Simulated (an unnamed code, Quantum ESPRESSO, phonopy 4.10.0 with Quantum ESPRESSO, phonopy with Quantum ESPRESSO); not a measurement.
# KAl (Pm-3m): what a setting does to phonons from forces, part 2 of 2

Wanted: convergence of finite-displacement phonons of KAl (Pm-3m).

Quantum ESPRESSO 7.5; DFT LDA, plane waves, GBRV ultrasoft pseudopotentials (first level; the others are named where they enter).

So far, highest optical zone-centre mode (no LO-TO term) (cm⁻¹): step 5 (force constants by phonopy, k mesh 13×13×13) 176; step 7 (k-mesh 3×3×3) 168.

The structure was built from a prototype and need not be the compound's stable phase.

**10. Force constants by phonopy, k mesh 5×5×5**

Input file phonons.py:

```python
import numpy as np
import phonopy

ph = phonopy.load('phonopy_disp.yaml', produce_fc=False, is_nac=False)
f = np.load('forces.npy')
ph.forces = f - f.mean(axis=1, keepdims=True)
ph.produce_force_constants()
ph.symmetrize_force_constants()
ph.run_qpoints([[0, 0, 0]])
print('THz', np.round(ph.qpoints.frequencies[0], 3))
ph.set_irreps([0, 0, 0], degeneracy_tolerance=0.05)
ph.show_irreps()
```

Started as:

```
$ python phonons.py
```

What it wrote:

```text
THz [-0.     0.     0.     5.233  5.233  5.233]

-------------------------------
  Irreducible representations
-------------------------------
q-point: [0. 0. 0.]
Point group: m-3m
Point group at q-point: m-3m

Original rotation matrices:

     1         2         3         4         5         6
 --------  --------  --------  --------  --------  --------
  1  0  0  -1  0  0   0 -1  0   0  1  0  -1  0  0   1  0  0
  0  1  0   0 -1  0   1  0  0  -1  0  0   0 -1  0   0  1  0
  0  0  1   0  0 -1   0  0  1   0  0 -1   0  0  1   0  0 -1

     7         8         9        10        11        12
 --------  --------  --------  --------  --------  --------
[...]
13        14        15        16        17        18
 --------  --------  --------  --------  --------  --------
[...]
37        38        39        40        41        42
[...]
43        44        45        46        47        48
[...]
Transformation matrix:

 1.000  0.000  0.000
 0.000  1.000  0.000
 0.000  0.000  1.000

[...]
C4        S4       C4^2       sgh       C2        sgd
[...]
C4^2       sgh       C2        sgd       C3        S6
[...]
C2        sgd       C3        S6        C4        S4
[...]
C3        S6        C2        sgd       C3        S6
[...]
C4        S4        C3        S6        C4        S4
[...]
C3        S6        C2        sgd       C3        S6
 --------  --------  --------  --------  --------  --------
[...]
C2        sgd       C3        S6        C4        S4
 --------  --------  --------  --------  --------  --------
[...]
0  0 -1   0  0  1   0  0 -1   0  0  1   0  0 -1   0  0  1
  0 -1  0   0  1  0  -1  0  0   1  0  0   0  1  0   0 -1  0

Character table:

  1 (  -0.000): T1u
    ( 3,   0.0) ( 3, 180.0) ( 1,   0.0) ( 1, 180.0) ( 1, 180.0) ( 1,   0.0)
    ( 1,   0.0) ( 1, 180.0) ( 1, 180.0) ( 1,   0.0) ( 1, 180.0) ( 1,   0.0)
    ( 1, 180.0) ( 1,   0.0) ( 1, 180.0) ( 1,   0.0) ( 0,   0.0) ( 0,   0.0)
[...]
4 (   5.233): T1u
[...]
( 0,   0.0) ( 0,   0.0) ( 1, 180.0) ( 1,   0.0) ( 0,   0.0) ( 0,   0.0)
    ( 1, 180.0) ( 1,   0.0) ( 0,   0.0) ( 0,   0.0) ( 1,   0.0) ( 1, 180.0)
```

The highest optical mode goes from 175.8 cm⁻¹ in the first run to 174.6 cm⁻¹ in the same cell.

**11. The two compared: Quantum ESPRESSO LDA GBRV ultrasoft 40 (own cell), k 13x13x13 and Quantum ESPRESSO LDA GBRV ultrasoft 40, k 5x5x5**

Modes are paired by rank here, not by symmetry.

Worked out from the results:

```
root-mean-square difference : 1.26 cm⁻¹
largest difference          : 1.26 cm⁻¹
```

Mode numbers are those of the first run; the acoustic modes at Γ are left out. Frequencies side by side, by row:

```csv
q (reciprocal lattice),mode,"Quantum ESPRESSO LDA GBRV ultrasoft 40 (own cell), k 13x13x13 (cm⁻¹)","Quantum ESPRESSO LDA GBRV ultrasoft 40, k 5x5x5 (cm⁻¹)"
0 0 0,4,175.8,174.6
0 0 0,5,175.8,174.6
0 0 0,6,175.8,174.6
```

The largest difference on the solved modes is 1.26 cm⁻¹, 0.72 % of the first level's highest frequency.

**12. Displaced cells, k mesh 8×8×8**

Input file forces.py:

```python
import os
import numpy as np
from ase.io import read, write
from ase.calculators.espresso import Espresso, EspressoProfile
from glob import glob

def calculator(label):
    return Espresso(profile=EspressoProfile(command='mpirun -n 4 pw.x -nk 4', pseudo_dir=os.path.abspath('pseudo')), directory=label,
                    pseudopotentials={'Al': 'Al.upf', 'K': 'K.upf'}, kpts=(8, 8, 8),
                    input_data=dict(ecutwfc=40.0, ecutrho=240.0, occupations='smearing', smearing='fd', degauss=0.00735, conv_thr=1e-10,
                                    mixing_beta=0.7, electron_maxstep=200, tprnfor=True, tstress=False, disk_io='none'))

forces = []
for name in sorted(glob('POSCAR-*')):
    atoms = read(name, format='vasp')
    atoms.calc = calculator(name.replace('POSCAR', 'disp'))
    forces.append(atoms.get_forces())
    print(name, 'energy', round(atoms.get_potential_energy(), 6), 'eV  largest force', round(float(abs(forces[-1]).max()), 5), 'eV/A', flush=True)
np.save('forces.npy', np.array(forces))
```

Input file POSCAR:

```
Al K 
 1.0000000000000000
     3.9608743000000000    0.0000000000000000    0.0000000000000000
     0.0000000000000000    3.9608743000000000    0.0000000000000000
     0.0000000000000000    0.0000000000000000    3.9608743000000000
 Al  K  
   1   1
Direct
  0.0000000000000000  0.0000000000000000  0.0000000000000000
  0.5000000000000000  0.5000000000000000  0.5000000000000000
```

Input file displace.py:

```python
import phonopy
from phonopy.interface.calculator import read_crystal_structure, write_supercells_with_displacements

cell, info = read_crystal_structure('POSCAR', interface_mode='vasp')
ph = phonopy.Phonopy(cell, supercell_matrix=[1, 1, 1], primitive_matrix='P')
ph.generate_displacements(distance=0.02)
write_supercells_with_displacements('vasp', ph.supercell, ph.supercells_with_displacements)
ph.save('phonopy_disp.yaml')
print(len(ph.supercells_with_displacements), 'displaced supercells of', len(ph.supercell), 'atoms')
```

Started as:

```
$ python displace.py
$ python forces.py
```

What it wrote:

```text
POSCAR-001 energy -864.364959 eV  largest force 0.03607 eV/A
POSCAR-002 energy -864.364979 eV  largest force 0.03604 eV/A
```

The largest force component is 0.036 eV/Å.

**13. From forces to phonons, k mesh 8×8×8**

phonons.py is that of step 10.

Started as:

```
$ python phonons.py
```

What it wrote:

```text
THz [0.    0.    0.    5.253 5.253 5.253]

-------------------------------
  Irreducible representations
-------------------------------
q-point: [0. 0. 0.]
Point group: m-3m
Point group at q-point: m-3m

Original rotation matrices:

     1         2         3         4         5         6
 --------  --------  --------  --------  --------  --------
  1  0  0  -1  0  0   0 -1  0   0  1  0  -1  0  0   1  0  0
  0  1  0   0 -1  0   1  0  0  -1  0  0   0 -1  0   0  1  0
  0  0  1   0  0 -1   0  0  1   0  0 -1   0  0  1   0  0 -1

     7         8         9        10        11        12
 --------  --------  --------  --------  --------  --------
[...]
13        14        15        16        17        18
 --------  --------  --------  --------  --------  --------
[...]
37        38        39        40        41        42
[...]
43        44        45        46        47        48
[...]
Transformation matrix:

 1.000  0.000  0.000
 0.000  1.000  0.000
 0.000  0.000  1.000

Rotation matrices after transformation matrix:

[...]
C4        S4       C4^2       sgh       C2        sgd
[...]
C4^2       sgh       C2        sgd       C3        S6
[...]
C2        sgd       C3        S6        C4        S4
[...]
C3        S6        C2        sgd       C3        S6
[...]
C4        S4        C3        S6        C4        S4
[...]
C3        S6        C2        sgd       C3        S6
 --------  --------  --------  --------  --------  --------
[...]
C2        sgd       C3        S6        C4        S4
 --------  --------  --------  --------  --------  --------
[...]
0  0 -1   0  0  1   0  0 -1   0  0  1   0  0 -1   0  0  1
  0 -1  0   0  1  0  -1  0  0   1  0  0   0  1  0   0 -1  0

Character table:

  1 (  -0.000): T1u
    ( 3,   0.0) ( 3, 180.0) ( 1,   0.0) ( 1, 180.0) ( 1, 180.0) ( 1,   0.0)
    ( 1,   0.0) ( 1, 180.0) ( 1, 180.0) ( 1,   0.0) ( 1, 180.0) ( 1,   0.0)
    ( 1, 180.0) ( 1,   0.0) ( 1, 180.0) ( 1,   0.0) ( 0,   0.0) ( 0,   0.0)
[...]
4 (   5.253): T1u
[...]
( 0,   0.0) ( 0,   0.0) ( 1, 180.0) ( 1,   0.0) ( 0,   0.0) ( 0,   0.0)
    ( 1, 180.0) ( 1,   0.0) ( 0,   0.0) ( 0,   0.0) ( 1,   0.0) ( 1, 180.0)
```

The highest optical mode goes from 175.8 cm⁻¹ in the first run to 175.2 cm⁻¹ in the same cell.

**14. Side by side: Quantum ESPRESSO LDA GBRV ultrasoft 40 (own cell), k 13x13x13 and Quantum ESPRESSO LDA GBRV ultrasoft 40, k 8x8x8**

Modes are paired by rank here, not by symmetry.

Worked out from the results:

- root-mean-square difference: 0.57 cm⁻¹
- largest difference: 0.57 cm⁻¹

Mode numbers are those of the first run; the acoustic modes at Γ are left out. Frequencies side by side, by row:

```csv
q (reciprocal lattice),mode,"Quantum ESPRESSO LDA GBRV ultrasoft 40 (own cell), k 13x13x13 (cm⁻¹)","Quantum ESPRESSO LDA GBRV ultrasoft 40, k 8x8x8 (cm⁻¹)"
0 0 0,4,175.8,175.2
0 0 0,5,175.8,175.2
0 0 0,6,175.8,175.2
```

The largest difference on the solved modes is 0.57 cm⁻¹, 0.32 % of the first level's highest frequency.

**15. Displaced cells, k mesh 10×10×10**

forces.py: that of step 12 with these lines changed.

```diff
@@ -8,3 +8,3 @@
     return Espresso(profile=EspressoProfile(command='mpirun -n 4 pw.x -nk 4', pseudo_dir=os.path.abspath('pseudo')), directory=label,
-                    pseudopotentials={'Al': 'Al.upf', 'K': 'K.upf'}, kpts=(8, 8, 8),
+                    pseudopotentials={'Al': 'Al.upf', 'K': 'K.upf'}, kpts=(10, 10, 10),
                     input_data=dict(ecutwfc=40.0, ecutrho=240.0, occupations='smearing', smearing='fd', degauss=0.00735, conv_thr=1e-10,
```

POSCAR is that of step 12.

displace.py is that of step 12.

Started as:

```
$ python displace.py
$ python forces.py
```

What it wrote:

```text
POSCAR-001 energy -864.37513 eV  largest force 0.03618 eV/A
POSCAR-002 energy -864.37515 eV  largest force 0.03607 eV/A
```

The largest force component is 0.036 eV/Å.

**16. From forces to phonons, k mesh 10×10×10**

phonons.py is that of step 13.

Started as:

```
$ python phonons.py
```

What it wrote:

```text
THz [-0.    -0.     0.     5.259  5.259  5.259]

-------------------------------
  Irreducible representations
-------------------------------
q-point: [0. 0. 0.]
Point group: m-3m
Point group at q-point: m-3m

Original rotation matrices:

     1         2         3         4         5         6
 --------  --------  --------  --------  --------  --------
  1  0  0  -1  0  0   0 -1  0   0  1  0  -1  0  0   1  0  0
  0  1  0   0 -1  0   1  0  0  -1  0  0   0 -1  0   0  1  0
  0  0  1   0  0 -1   0  0  1   0  0 -1   0  0  1   0  0 -1

     7         8         9        10        11        12
 --------  --------  --------  --------  --------  --------
[...]
13        14        15        16        17        18
 --------  --------  --------  --------  --------  --------
[...]
37        38        39        40        41        42
[...]
43        44        45        46        47        48
[...]
Transformation matrix:

 1.000  0.000  0.000
 0.000  1.000  0.000
 0.000  0.000  1.000

[...]
C4        S4       C4^2       sgh       C2        sgd
[...]
C4^2       sgh       C2        sgd       C3        S6
[...]
C2        sgd       C3        S6        C4        S4
[...]
C3        S6        C2        sgd       C3        S6
[...]
C4        S4        C3        S6        C4        S4
[...]
C3        S6        C2        sgd       C3        S6
 --------  --------  --------  --------  --------  --------
[...]
C2        sgd       C3        S6        C4        S4
 --------  --------  --------  --------  --------  --------
[...]
0  0 -1   0  0  1   0  0 -1   0  0  1   0  0 -1   0  0  1
  0 -1  0   0  1  0  -1  0  0   1  0  0   0  1  0   0 -1  0

Character table:

  1 (  -0.000): T1u
    ( 3,   0.0) ( 3, 180.0) ( 1,   0.0) ( 1, 180.0) ( 1, 180.0) ( 1,   0.0)
    ( 1,   0.0) ( 1, 180.0) ( 1, 180.0) ( 1,   0.0) ( 1, 180.0) ( 1,   0.0)
    ( 1, 180.0) ( 1,   0.0) ( 1, 180.0) ( 1,   0.0) ( 0,   0.0) ( 0,   0.0)
[...]
4 (   5.259): T1u
[...]
( 0,   0.0) ( 0,   0.0) ( 1, 180.0) ( 1,   0.0) ( 0,   0.0) ( 0,   0.0)
    ( 1, 180.0) ( 1,   0.0) ( 0,   0.0) ( 0,   0.0) ( 1,   0.0) ( 1, 180.0)
```

The highest optical mode goes from 175.8 cm⁻¹ in the first run to 175.4 cm⁻¹ in the same cell.

**17. Side by side: Quantum ESPRESSO LDA GBRV ultrasoft 40 (own cell), k 13x13x13 and Quantum ESPRESSO LDA GBRV ultrasoft 40, k 10x10x10**

Modes are paired by rank here, not by symmetry.

Numbers from this step:

| Item | Value |
| --- | --- |
| root-mean-square difference | 0.4 cm⁻¹ |
| largest difference | 0.4 cm⁻¹ |

Mode numbers are those of the first run; the acoustic modes at Γ are left out. Frequencies side by side, by row:

```csv
q (reciprocal lattice),mode,"Quantum ESPRESSO LDA GBRV ultrasoft 40 (own cell), k 13x13x13 (cm⁻¹)","Quantum ESPRESSO LDA GBRV ultrasoft 40, k 10x10x10 (cm⁻¹)"
0 0 0,4,175.8,175.4
0 0 0,5,175.8,175.4
0 0 0,6,175.8,175.4
```

The largest difference on the solved modes is 0.40 cm⁻¹, 0.23 % of the first level's highest frequency.

**18. All levels side by side**

Results are set side by side.

Optical modes at the zone centre, no LO-TO term. Levels:

```csv
level,volume (Å³/atom),highest (cm⁻¹),median (cm⁻¹),lowest optical (cm⁻¹),imaginary modes
"Quantum ESPRESSO LDA GBRV ultrasoft 40 (own cell), k 13x13x13",31.07,175.8,175.8,175.8,0
"Quantum ESPRESSO LDA GBRV ultrasoft 40, k 3x3x3",31.07,168.1,168.1,168.1,0
"Quantum ESPRESSO LDA GBRV ultrasoft 40, k 5x5x5",31.07,174.6,174.6,174.6,0
"Quantum ESPRESSO LDA GBRV ultrasoft 40, k 8x8x8",31.07,175.2,175.2,175.2,0
"Quantum ESPRESSO LDA GBRV ultrasoft 40, k 10x10x10",31.07,175.4,175.4,175.4,0
```

The highest mode spans 168.1 to 175.8 cm⁻¹ over the rows.

**19. Results**

| Quantity | Value |
| --- | --- |
| space group after relaxation | Pm-3m |
| highest and lowest optical mode, Quantum ESPRESSO LDA GBRV ultrasoft 40 (own cell), k 13x13x13 | 176 and 176 cm⁻¹ |
| highest and lowest optical mode, Quantum ESPRESSO LDA GBRV ultrasoft 40, k 3x3x3 | 168 and 168 cm⁻¹ |
| highest and lowest optical mode, Quantum ESPRESSO LDA GBRV ultrasoft 40, k 5x5x5 | 175 and 175 cm⁻¹ |
| highest and lowest optical mode, Quantum ESPRESSO LDA GBRV ultrasoft 40, k 8x8x8 | 175 and 175 cm⁻¹ |
| highest and lowest optical mode, Quantum ESPRESSO LDA GBRV ultrasoft 40, k 10x10x10 | 175 and 175 cm⁻¹ |
| highest optical zone-centre mode (no LO-TO term) (first level) | 175.8 cm⁻¹ |

What this shows: Of the settings tried, k 5x5x5, k 8x8x8 and k 10x10x10 hold all modes within 2 cm⁻¹ of the first run, whose highest mode lies at 176 cm⁻¹. With Quantum ESPRESSO LDA the optical modes of KAl at the zone centre lie at 176 cm⁻¹, so it is stable at Γ. No row of the table has an imaginary mode at the zone centre; other wavevectors were not solved. Against the first run, k 10x10x10 comes nearest (0.4 cm⁻¹ at most) and k 3x3x3 is farthest (7.7 cm⁻¹). The first run is the reference of this series, not a converged limit; all members share its relaxed cell. These are harmonic frequencies at zero temperature: anharmonic shifts and linewidths and thermal expansion are left out. In a metal the frequencies hang on the k mesh and the smearing, most of all near Kohn anomalies. The unnamed code's run uses PAW files made for PBE under another functional. The structure is a hypothetical one, built on a prototype.

[Host names and launcher messages were left out of these logs when they were recorded.]

[Logs are printed without paths, hosts, clocks, repeated set-up lines and the standing remarks that a program may print on its own settings, such as how far it seeks lower states.]

[Hosts, paths, dates, database ids (printed as entryN), source tags and the programs' standing remarks are cut or masked in the printed files.]
